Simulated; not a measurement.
# Calculated records

### MgF2(100) slab (72 atoms): geometry optimisation

The cell holds 72 atoms: 24 Mg and 48 F. Its edges and angles: a = 9.156 Å, b = 9.242 Å, c = 18.752 Å, α = 90.0°, β = 90.0°, γ = 90.0°. It derives from MgF2 (rutile). rutile MgF2 (cell 4.621, 4.621, 3.052, 90, 90, 90), (100) slab of 2 repeat layers, 3 x 2 surface cells, 10 A of vacuum; atoms within 2.77 A of the bottom held; every coordinate displaced by a Gaussian of 0.07 A; then relaxed. Vacuum lies along c.

| Quantity | Value |
| --- | --- |
| method | Kohn-Sham DFT, LDA, PAW (set soft_2), plane waves |
| program | unnamed code |
| settings of one run | cutoff 420 eV, 1×1×1 k-mesh, Gaussian occupations, smearing width 0.025 eV, threads 4, repeats 1×1×1 |
| cost | 3 runs, 71 s in all on 4 threads of Arm Neoverse V1, shared host (the runs of this entry) |
| notes | One k-point samples the zone, so gaps and level spacings can miss the band edges. The program’s warnings: xc potential rough in thin density. |
| energy change in the relaxation | -62.99 meV/atom |
| r.m.s. displacement | 0.1503 Å |
| largest displacement | 0.3876 Å |
| free energy per atom | -1164.5992 eV/atom |
| r.m.s. force component | 0.6172 eV/Å |
| spacing of highest filled and lowest empty level | 4.895 eV |
| potential in mid-vacuum, over the Fermi level | 5.993 eV |
| wall time of the 3 DFT runs | 71 s |

Relaxation lowers the energy by 63.0 meV/atom and moves atoms by 0.15 Å r.m.s.; the r.m.s. force component goes from 0.97 to 0.62 eV/Å, held atoms included. By the final cutoffs no bond was broken or made. The r.m.s. move is of the size of the random displacements put into the start (0.121 Å r.m.s. in three dimensions). From the first step to the last the energy fell by 4.536 eV, and the largest move was 0.39 Å (F58).

[Hosts, paths, dates, database ids (printed as entryN), source tags and the programs' standing remarks are cut or masked in the printed files.]
